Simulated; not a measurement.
# Simulated STM of V monolayer on Al(100), started antiferromagnetic

Wanted: filled- and empty-state images of V monolayer on Al(100), started antiferromagnetic.

Method: plane-wave DFT, PBE, built-in PAW, in the first sound run; inputs show where later runs differ.

Most raw output is cut from this account.

### 1. Set-up

The cell holds 10 atoms: 8 Al and 2 V. Its edges and angles: a = 4.050 Å, b = 4.050 Å, c = 25.100 Å, α = 90.0°, β = 90.0°, γ = 90.0°. Vacuum lies along c.

### 2. Relaxing the slab

The structure is relaxed first, because levels and dipoles at a surface follow the positions of the outer atoms.

Input file input.yaml:

```yaml
crystal:
  lattice:
    - [4.05, 0.0, 0.0]
    - [0.0, 4.05, 0.0]
    - [0.0, 0.0, 25.1]
  atoms:
    - { symbol: Al, position: [0.0, 0.0, 0.3386454183] }
    - { symbol: Al, position: [0.5, 0.5, 0.3386454183] }
    - { symbol: Al, position: [0.0, 0.5, 0.4193227092] }
    - { symbol: Al, position: [0.5, 0.0, 0.4193227092] }
    - { symbol: Al, position: [0.0, 0.0, 0.5] }
    - { symbol: Al, position: [0.5, 0.5, 0.5] }
    - { symbol: Al, position: [0.0, 0.5, 0.5806772908] }
    - { symbol: Al, position: [0.5, 0.0, 0.5806772908] }
    - { symbol: V, position: [0.0, 0.0, 0.6613545817], spin: 3.0 }
    - { symbol: V, position: [0.5, 0.5, 0.6613545817], spin: -3.0 }
magnetization:
  spin_polarized: true
kpoints:
  mp_grid: { grid: [7, 7, 1] }
hamiltonian:
  xc: pbe
scf:
  occupations: { method: fermi_dirac, width: 0.1 }
  convergence: { dr2_threshold: 1.0e-08 }
efield:
  axis: 3
  dipole_correction: true
  ramp_position: 0.97
  ramp_width: 0.06
relax:
  f_tol: 0.015
  max_steps: 90
  constraints: [{ sites: [0, 1, 2, 3] }]
output:
  write_potential: true
  write_density: true
  volumetric_format: npy
```

Run with:

```
$ dft run input.yaml --threads 4 --pin off --max-ram 6144MiB --backend cpu --events-out ev --progress --plain --runs-dir out
```

It took 47 s on 4 threads of Arm Neoverse V1, shared host; peak memory 0.9 GiB.

Step by step:

```
step  energy less that of the first step (eV)  largest force component (eV/Å)
   1                                   0.0000                          0.8595
   2                                  -0.1383                          0.5157
   3                                  -0.1958                          0.0764
   4                                  -0.1970                          0.0046
```

Forces are held to the 8 operations that the run works with; a distortion that breaks them can't arise in this run.

The atoms that moved most (Å):

```
atom     dx     dy      dz  length
 Al7  0.000  0.000   0.155   0.155
 Al8  0.000  0.000   0.155   0.155
 V10  0.000  0.000  -0.069   0.069
  V9  0.000  0.000  -0.069   0.069
 Al5  0.000  0.000   0.068   0.068
 Al6  0.000  0.000   0.068   0.068
```

This step gave:

```yaml
energy_at_zero_smearing: -10121.1938 eV
work_function_upper_face: 4.553 eV
work_function_lower_face: 4.358 eV
dipole_along_the_normal: -0.01771 e·Å
step_between_the_vacuum_levels: 0.1954 eV
```

Site moment by atom:

```
atom  site moment (μB)
 Al1             -0.03
 Al2              0.03
 Al3              0.00
 Al4              0.00
 Al5              0.00
 Al6              0.00
 Al7              0.00
 Al8              0.00
  V9              1.83
 V10             -1.83
```

The relaxation took 4 steps and lowered the energy by 0.20 eV; the largest force on the free atoms ends at 0.0046 eV/Å.

The work function of the upper face is 4.55 eV.

### 3. Images and spectra

This step: plane-wave DFT, PBE, built-in PAW; Tersoff-Hamann images.

In the Tersoff-Hamann model the current follows the density of the states between the Fermi level and the bias, at the tip's place. That density is a faint tail, so the mesh is dense, empty bands are added and converged tightly, and narrow windows give the spectrum.

Input file input.yaml:

```yaml
crystal:
  lattice:
    - [4.05, 0.0, 0.0]
    - [0.0, 4.05, 0.0]
    - [0.0, 0.0, 25.1]
  atoms:
    - { symbol: Al, position: [0.0, 0.0, 0.3386454183] }
    - { symbol: Al, position: [0.5, 0.5, 0.3386454183] }
    - { symbol: Al, position: [0.0, 0.5, 0.4193227092] }
    - { symbol: Al, position: [0.5, 0.0, 0.4193227092] }
    - { symbol: Al, position: [0.0, 0.0, 0.5027102873] }
    - { symbol: Al, position: [0.5, 0.5, 0.5027102765] }
    - { symbol: Al, position: [0.0, 0.5, 0.5868543697] }
    - { symbol: Al, position: [0.5, 0.0, 0.5868543697] }
    - { symbol: V, position: [0.0, 0.0, 0.6585953503], spin: 3.0 }
    - { symbol: V, position: [0.5, 0.5, 0.6585952539], spin: -3.0 }
magnetization:
  spin_polarized: true
kpoints:
  mp_grid: { grid: [16, 16, 1] }
hamiltonian:
  xc: pbe
scf:
  occupations: { method: fermi_dirac, width: 0.05 }
  convergence: { dr2_threshold: 1.0e-09 }
  n_extra_bands: 22
efield:
  axis: 3
  dipole_correction: true
  ramp_position: 0.97
  ramp_width: 0.06
output:
  band_densities:
    - { e_range: [-0.2, 0] }
    - { e_range: [-0.7, 0] }
    - { e_range: [-1.5, 0] }
    - { e_range: [0, 0.2] }
    - { e_range: [0, 0.7] }
    - { e_range: [0, 1.5] }
    - { e_range: [-2.0, -1.8] }
    - { e_range: [-1.8, -1.6] }
    - { e_range: [-1.6, -1.4] }
    - { e_range: [-1.4, -1.2] }
    - { e_range: [-1.2, -1.0] }
    - { e_range: [-1.0, -0.8] }
    - { e_range: [-0.8, -0.6] }
    - { e_range: [-0.6, -0.4] }
    - { e_range: [-0.4, -0.2] }
    - { e_range: [0.2, 0.4] }
    - { e_range: [0.4, 0.6] }
    - { e_range: [0.6, 0.8] }
    - { e_range: [0.8, 1.0] }
    - { e_range: [1.0, 1.2] }
    - { e_range: [1.2, 1.4] }
    - { e_range: [1.4, 1.6] }
    - { e_range: [1.6, 1.8] }
    - { e_range: [1.8, 2.0] }
  band_residual_tolerance: 0.0001
  dos: { projected: true, e_range: [-5, 4] }
  write_potential: true
  write_density: true
  volumetric_format: npy
```

Wall time 97 s (4 threads); peak memory 2.1 GiB; 6.3 min of CPU time.

This step gave:

```yaml
energy_at_zero_smearing: -10121.1779 eV
work_function_upper_face: 4.603 eV
work_function_lower_face: 4.357 eV
dipole_along_the_normal: -0.02232 e·Å
decay_constant_at_minus_0p2_v: 1.111 Å⁻¹
decay_constant_at_minus_0p7_v: 1.112 Å⁻¹
decay_constant_at_minus_1p5_v: 1.128 Å⁻¹
decay_constant_at_plus_0p2_v: 1.096 Å⁻¹
decay_constant_at_plus_0p7_v: 1.096 Å⁻¹
decay_constant_at_plus_1p5_v: 1.062 Å⁻¹
step_between_the_vacuum_levels: 0.2462 eV
```

Tip height over the top atom over a1 and a2. Constant current at the density 2.186e-04 e/Å^3, sample bias +0.2 V, tip polarisation 0.4 along the up spin.

Values in Å, 12 rows by 16 columns, each cell a mean:
```
3.05 3.05 3.04 3.03 3.02 3.01 3.00 3.00 3.00 3.00 3.01 3.02 3.03 3.04 3.04 3.05
3.04 3.04 3.03 3.03 3.02 3.00 3.00 2.99 2.99 2.99 3.00 3.01 3.02 3.03 3.04 3.04
3.03 3.03 3.02 3.01 3.00 2.99 2.98 2.98 2.98 2.98 2.99 3.00 3.01 3.02 3.02 3.03
3.02 3.01 3.01 3.00 2.99 2.98 2.97 2.96 2.96 2.96 2.97 2.98 2.99 3.00 3.01 3.02
3.01 3.00 3.00 2.99 2.97 2.96 2.95 2.94 2.94 2.95 2.96 2.97 2.98 2.99 3.00 3.01
3.00 3.00 2.99 2.98 2.97 2.96 2.94 2.94 2.93 2.94 2.95 2.96 2.97 2.99 2.99 3.00
3.00 3.00 2.99 2.98 2.97 2.96 2.95 2.94 2.94 2.94 2.95 2.96 2.98 2.99 3.00 3.00
3.01 3.01 3.00 2.99 2.98 2.97 2.96 2.95 2.95 2.95 2.96 2.97 2.98 3.00 3.00 3.01
3.02 3.02 3.01 3.00 2.99 2.98 2.97 2.97 2.97 2.97 2.98 2.99 3.00 3.01 3.02 3.02
3.04 3.03 3.03 3.02 3.01 3.00 2.99 2.98 2.98 2.99 2.99 3.00 3.01 3.02 3.03 3.03
3.05 3.04 3.04 3.03 3.02 3.01 3.00 3.00 2.99 3.00 3.00 3.01 3.02 3.03 3.04 3.05
3.05 3.05 3.04 3.03 3.02 3.01 3.01 3.00 3.00 3.00 3.01 3.02 3.03 3.04 3.05 3.05
```
Columns: a1 from 0 to 0.967; rows upwards: a2 from 0 to 0.967.

Tip height over the top atom over a1 and a2. Constant current at the density 4.848e-05 e/Å^3, sample bias +1.5 V, tip polarisation 0.4 along the up spin.

Values in Å, 12 rows by 16 columns, each cell a mean:
```
4.57 4.56 4.55 4.54 4.52 4.51 4.49 4.48 4.48 4.49 4.50 4.51 4.53 4.55 4.56 4.57
4.56 4.55 4.54 4.53 4.52 4.50 4.49 4.48 4.48 4.48 4.49 4.51 4.52 4.54 4.55 4.55
4.54 4.53 4.53 4.51 4.50 4.49 4.48 4.47 4.47 4.47 4.48 4.50 4.51 4.52 4.53 4.53
4.51 4.51 4.51 4.50 4.49 4.48 4.47 4.46 4.46 4.47 4.47 4.48 4.49 4.50 4.51 4.51
4.49 4.49 4.49 4.48 4.47 4.47 4.46 4.46 4.46 4.46 4.46 4.47 4.48 4.48 4.49 4.49
4.48 4.48 4.48 4.47 4.47 4.46 4.46 4.45 4.45 4.45 4.46 4.46 4.47 4.47 4.48 4.48
4.48 4.48 4.48 4.47 4.47 4.46 4.46 4.45 4.45 4.46 4.46 4.47 4.47 4.48 4.48 4.48
4.50 4.50 4.49 4.49 4.48 4.47 4.46 4.46 4.46 4.46 4.47 4.47 4.48 4.49 4.50 4.50
4.52 4.52 4.51 4.50 4.49 4.48 4.47 4.47 4.47 4.47 4.48 4.49 4.50 4.51 4.52 4.52
4.54 4.54 4.53 4.52 4.51 4.49 4.48 4.47 4.47 4.48 4.49 4.50 4.51 4.53 4.54 4.54
4.56 4.56 4.55 4.54 4.52 4.50 4.49 4.48 4.48 4.48 4.50 4.51 4.53 4.54 4.55 4.56
4.57 4.56 4.56 4.54 4.52 4.51 4.49 4.48 4.48 4.49 4.50 4.52 4.53 4.55 4.56 4.57
```
Columns: a1 from 0 to 0.967; rows upwards: a2 from 0 to 0.967.

Tip height over the top atom over a1 and a2. Constant current at the density 7.453e-04 e/Å^3, sample bias -0.2 V.

Ten even steps from '_' (2.979 Å) to '@' (3.028 Å), each cell a mean:
```
@@@@@@%%##**++==--::....______________....::--==++**##%%@@@@
@@%%%%%%##**++==--::::....__________....::::--==++**##%%%%%%
%%######**++====--::::..................::::--====++**######
******++++====----::::::::::::::::::::::::::----====++++****
++++========--------------------------------------========++
----------------------==================--------------------
::::::::::::::----====++++++******++++++====----::::::::::::
..........::::--====++****##########****++====--::::........
______....::::--==++**####%%%%%%%%%%####**++==--::::....____
________....::--==++**##%%@@@@@@@@@@%%##**++==--::....______
________....::--==++**##%%@@@@@@@@@@%%##**++==--::....______
________....::--==++**##%%@@@@@@@@@@%%##**++==--::....______
______....::::--==++**##%%%%%%@@%%%%%%##**++==--::::....____
..........::::--====++**######%%######**++====--::::........
::::::::::::::----====++++**********++++====----::::::::::::
--------------------========++++++========------------------
==========------------------------------------------========
****++++++====----::::::::::::::::::::::::::----====++++++**
######****++====--::::..................::::--====++****####
%%%%%%####**++==--::::....__________....::::--==++**####%%%%
@@@@@@%%##**++==--::....______________....::--==++**##%%@@@@
@@@@@@%%##**++==--::....______________....::--==++**##%%@@@@
```
Columns: a1 from 0 to 0.967; rows upwards: a2 from 0 to 0.967.

Tip height over the top atom over a1 and a2. Constant current at the density 4.629e-05 e/Å^3, sample bias -0.7 V, tip polarisation 0.4 along the up spin.

Ten even steps from '0' (4.471 Å) to '9' (4.519 Å), each cell a mean:
```
999999888777766666777788899999
999999888776666666667788899999
999988877766655555666777888999
999888776665554445556667788899
888887766554444444445566778888
888777665443333333334456677788
777766554433222222233445566777
777665544322211111222344556677
776665443221100000112234456667
666655443211000000011234455666
666655433211000000011233455666
666655443211000000011234455666
666655443221100000112234455666
777665543322111111122334556677
777766554432222222223445566777
887776655443332223334455667778
888877766554443334445566777888
998888776655554445555667788889
999988877666555555566677888999
999998887776666666667778889999
999999888777666666677788899999
999999888777766666777788899999
```
Columns: a1 from 0 to 0.967; rows upwards: a2 from 0 to 0.967.

Density over a1 and a2. Constant height 4.5 Å over the top atom, sample bias +0.7 V, tip polarisation 0.4 along the up spin.

Values in units of 1e-5 e/Å³, 12 rows by 16 columns, each cell a mean:
```
2.3 2.3 2.3 2.2 2.1 2.1 2.0 2.0 2.0 2.0 2.0 2.1 2.2 2.2 2.3 2.3
2.3 2.2 2.2 2.2 2.1 2.0 2.0 2.0 2.0 2.0 2.0 2.1 2.1 2.2 2.2 2.3
2.2 2.2 2.1 2.1 2.0 2.0 1.9 1.9 1.9 1.9 2.0 2.0 2.1 2.1 2.2 2.2
2.1 2.1 2.1 2.0 2.0 1.9 1.9 1.9 1.9 1.9 1.9 1.9 2.0 2.0 2.1 2.1
2.0 2.0 2.0 2.0 1.9 1.9 1.8 1.8 1.8 1.8 1.9 1.9 1.9 2.0 2.0 2.0
2.0 2.0 2.0 1.9 1.9 1.8 1.8 1.8 1.8 1.8 1.8 1.9 1.9 1.9 2.0 2.0
2.0 2.0 2.0 1.9 1.9 1.9 1.8 1.8 1.8 1.8 1.8 1.9 1.9 2.0 2.0 2.0
2.1 2.0 2.0 2.0 1.9 1.9 1.9 1.8 1.8 1.8 1.9 1.9 2.0 2.0 2.0 2.1
2.1 2.1 2.1 2.1 2.0 2.0 1.9 1.9 1.9 1.9 1.9 2.0 2.0 2.1 2.1 2.1
2.2 2.2 2.2 2.1 2.1 2.0 2.0 1.9 1.9 1.9 2.0 2.0 2.1 2.1 2.2 2.2
2.3 2.3 2.2 2.2 2.1 2.1 2.0 2.0 2.0 2.0 2.0 2.1 2.1 2.2 2.3 2.3
2.3 2.3 2.3 2.2 2.1 2.1 2.0 2.0 2.0 2.0 2.1 2.1 2.2 2.2 2.3 2.3
```
Columns: a1 from 0 to 0.967; rows upwards: a2 from 0 to 0.967.

The local density of states 4 A over the top atom by energy, zero at the Fermi level; values in e/(Å³ eV):

```
energy (eV)  mean over the cell  over the first top atom  over the second top atom  over V (atom 9)  over Al (atom 7)
      -1.90              2.7e-6                   2.6e-6                    2.6e-6           2.6e-6            2.8e-6
      -1.70              8.7e-6                   8.6e-6                    8.6e-6           8.6e-6            8.7e-6
      -1.50              5.0e-6                   4.5e-6                    4.5e-6           4.5e-6            5.5e-6
      -1.30              1.3e-5                   1.2e-5                    1.2e-5           1.2e-5            1.3e-5
      -1.10              2.5e-5                   2.4e-5                    2.4e-5           2.4e-5            2.7e-5
      -0.90              2.5e-5                   2.2e-5                    2.2e-5           2.2e-5            2.8e-5
      -0.70              2.7e-5                   2.3e-5                    2.3e-5           2.3e-5            3.1e-5
      -0.50              5.0e-5                   4.5e-5                    4.5e-5           4.5e-5            5.5e-5
      -0.30              2.2e-4                   2.2e-4                    2.2e-4           2.2e-4            2.3e-4
      -0.10              4.3e-4                   4.3e-4                    4.3e-4           4.3e-4            4.2e-4
       0.10              1.3e-4                   1.3e-4                    1.3e-4           1.3e-4            1.3e-4
       0.30              8.6e-5                   8.8e-5                    8.8e-5           8.8e-5            8.4e-5
       0.50              6.5e-5                   6.8e-5                    6.8e-5           6.8e-5            6.2e-5
       0.70              9.4e-5                   1.1e-4                    1.1e-4           1.1e-4            8.1e-5
       0.90              9.5e-5                   1.1e-4                    1.1e-4           1.1e-4            8.3e-5
       1.10              8.7e-5                   9.1e-5                    9.1e-5           9.1e-5            8.1e-5
       1.30              1.0e-4                   1.1e-4                    1.1e-4           1.1e-4            9.9e-5
       1.50              1.8e-4                   1.8e-4                    1.8e-4           1.8e-4            1.7e-4
       1.70              3.3e-4                   3.4e-4                    3.4e-4           3.4e-4            3.2e-4
       1.90              2.3e-4                   2.4e-4                    2.4e-4           2.4e-4            2.2e-4
```

The spin polarisation of the vacuum states at 4 A by energy, zero at the Fermi level:

```
energy (eV)  mean over the cell  over the first top atom  over the second top atom  over V (atom 9)  over Al (atom 7)
      -1.90             -1.8e-5                  0.00810                  -0.00814          0.00810           -1.8e-5
      -1.70             -1.5e-5                  -0.0169                    0.0169          -0.0169           -1.6e-5
      -1.50             -1.3e-5                 -0.00188                   0.00186         -0.00188           -1.3e-5
      -1.30             -1.1e-5                  -0.0461                    0.0461          -0.0461           -1.2e-5
      -1.10             -1.1e-5                   -0.123                     0.123           -0.123           -1.2e-5
      -0.90             -2.3e-5                   -0.403                     0.403           -0.403           -2.3e-5
      -0.70             -1.4e-5                   -0.366                     0.366           -0.366           -1.3e-5
      -0.50             -2.0e-5                   -0.230                     0.230           -0.230           -2.0e-5
      -0.30             -2.2e-5                    0.148                    -0.148            0.148           -2.2e-5
      -0.10              6.9e-7                    0.257                    -0.257            0.257            3.1e-7
       0.10              2.4e-5                    0.202                    -0.202            0.202            2.4e-5
       0.30              1.2e-5                    0.227                    -0.227            0.227            1.2e-5
       0.50              3.6e-6                    0.712                    -0.712            0.712            2.2e-6
       0.70             -4.4e-6                    0.778                    -0.778            0.778           -8.2e-6
       0.90              1.2e-6                    0.538                    -0.538            0.538           -1.6e-6
       1.10             -3.5e-6                    0.322                    -0.322            0.322           -4.8e-6
       1.30             -5.1e-6                    0.289                    -0.289            0.289           -6.6e-6
       1.50             -5.4e-6                  -0.0236                    0.0236          -0.0236           -7.0e-6
       1.70             -2.8e-7                  -0.0508                    0.0508          -0.0508           -1.1e-6
       1.90             -1.2e-5                   -0.111                     0.111           -0.111           -1.2e-5
```

States from 0 to 0.2 eV. Planar mean of the window's density against height over the top atom:

```
height over the top atom (Å)  planar mean of the window's density (e/Å³)
                        1.50                                     0.00368
                        1.75                                     0.00247
                        2.00                                     0.00159
                        2.25                                      9.9e-4
                        2.50                                      6.1e-4
                        2.75                                      3.7e-4
                        3.00                                      2.2e-4
                        3.25                                      1.3e-4
                        3.50                                      7.6e-5
                        3.75                                      4.4e-5
                        4.00                                      2.6e-5
                        4.25                                      1.5e-5
                        4.50                                      8.4e-6
                        4.75                                      4.8e-6
                        5.00                                      2.7e-6
                        5.25                                      1.5e-6
                        5.50                                      8.7e-7
                        5.75                                      4.9e-7
                        6.00                                      2.7e-7
                        6.25                                      1.5e-7
                        6.50                                      8.7e-8
                        6.75                                      4.9e-8
                        7.00                                      2.7e-8
```

Projected DOS per atom over height of the atomic layer and energy from the Fermi level. Layers: Al2 Al2 Al2 Al2 V2 from below.

Ten even steps from '_' (0.12 states/eV) to '@' (2.78 states/eV), each cell a mean:
```
..........
..........
........::
........--
........%%
......__@@
..______##
........##
..______==
........**
..__..__%%
..__..__##
..____..%%
..____..--
..____....
..__......
..__....__
______..__
______..__
__________
______..__
______..__
```
Columns: height of the atomic layer (Å) from 8.5 to 16.5 (not evenly spaced); rows upwards: energy from the Fermi level (eV) from -4.97 to 3.92.

Site moment by atom:

```
atom  site moment (μB)
 Al1             -0.02
 Al2              0.02
 Al3              0.00
 Al4              0.00
 Al5              0.00
 Al6              0.00
 Al7              0.00
 Al8              0.00
  V9              1.89
 V10             -1.89
```

Spin density in the ca plane at fractional y = 0.000, with atoms of Al and V within 0.2 Å of it.

Ten even steps from '0' (0.0 e/Å³) to '9' (1.9 e/Å³), each cell a mean:
```
00000000000000000000001367310000000000000000
00000000000000000000000111000000000000000000
00000000000000000000000000000000000000000000
00000000000000000000000000000000000000000000
00000000000000000000000000000000000000000000
00000000000000000000000000000000000000000000
00000000000000000000000000000000000000000000
00000000000000000000000000000000000000000000
00000000000000000000000000000000000000000000
00000000000000000000000133100000000000000000
00000000000000000000001499410000000000000000
```
Columns run along c (16.0 Å, from fractional 0.30 to 0.94 of the cell), rows up along a (4.0 Å). Atoms in or near the plane, at fractional coordinates: Al at (0.34, 0.00), Al at (0.42, 0.50), Al at (0.50, 0.00), Al at (0.59, 0.50), V at (0.66, 0.00).

Band density in the ca plane at fractional y = 0.000, with atoms of Al and V within 0.2 Å of it.

Ten steps, logarithmic in the rise over the least value, from '0' (0.00 Å⁻³) to '9' (0.48 Å⁻³), each cell a mean:
```
21001111111110011111135799764311000000000000
11111111111111111111123466443211000000000000
11111111111111111111112233333211000000000000
11111111111111111111111122222210000000000000
00001110011111011110001111222210000000000000
00001110001110011110001111222210000000000000
01111111011111111110011112222210000000000000
11111111111111111111111222232210000000000000
11111111111111111111112344433211000000000000
21001111111111111111124677654211000000000000
21001111111110001101136899864321000000000000
```
Columns run along c (16.0 Å, from fractional 0.30 to 0.94 of the cell), rows up along a (4.0 Å). Atoms in or near the plane, at fractional coordinates: Al at (0.34, 0.00), Al at (0.42, 0.50), Al at (0.50, 0.00), Al at (0.59, 0.50), V at (0.66, 0.00).

(Continued in part 2 of 3.)

[Logs are printed without paths, hosts, clocks, repeated set-up lines and the standing remarks that a program may print on its own settings, such as how far it seeks lower states.]

[Hosts, paths, dates, database ids (printed as entryN), source tags and the programs' standing remarks are cut or masked in the printed files.]
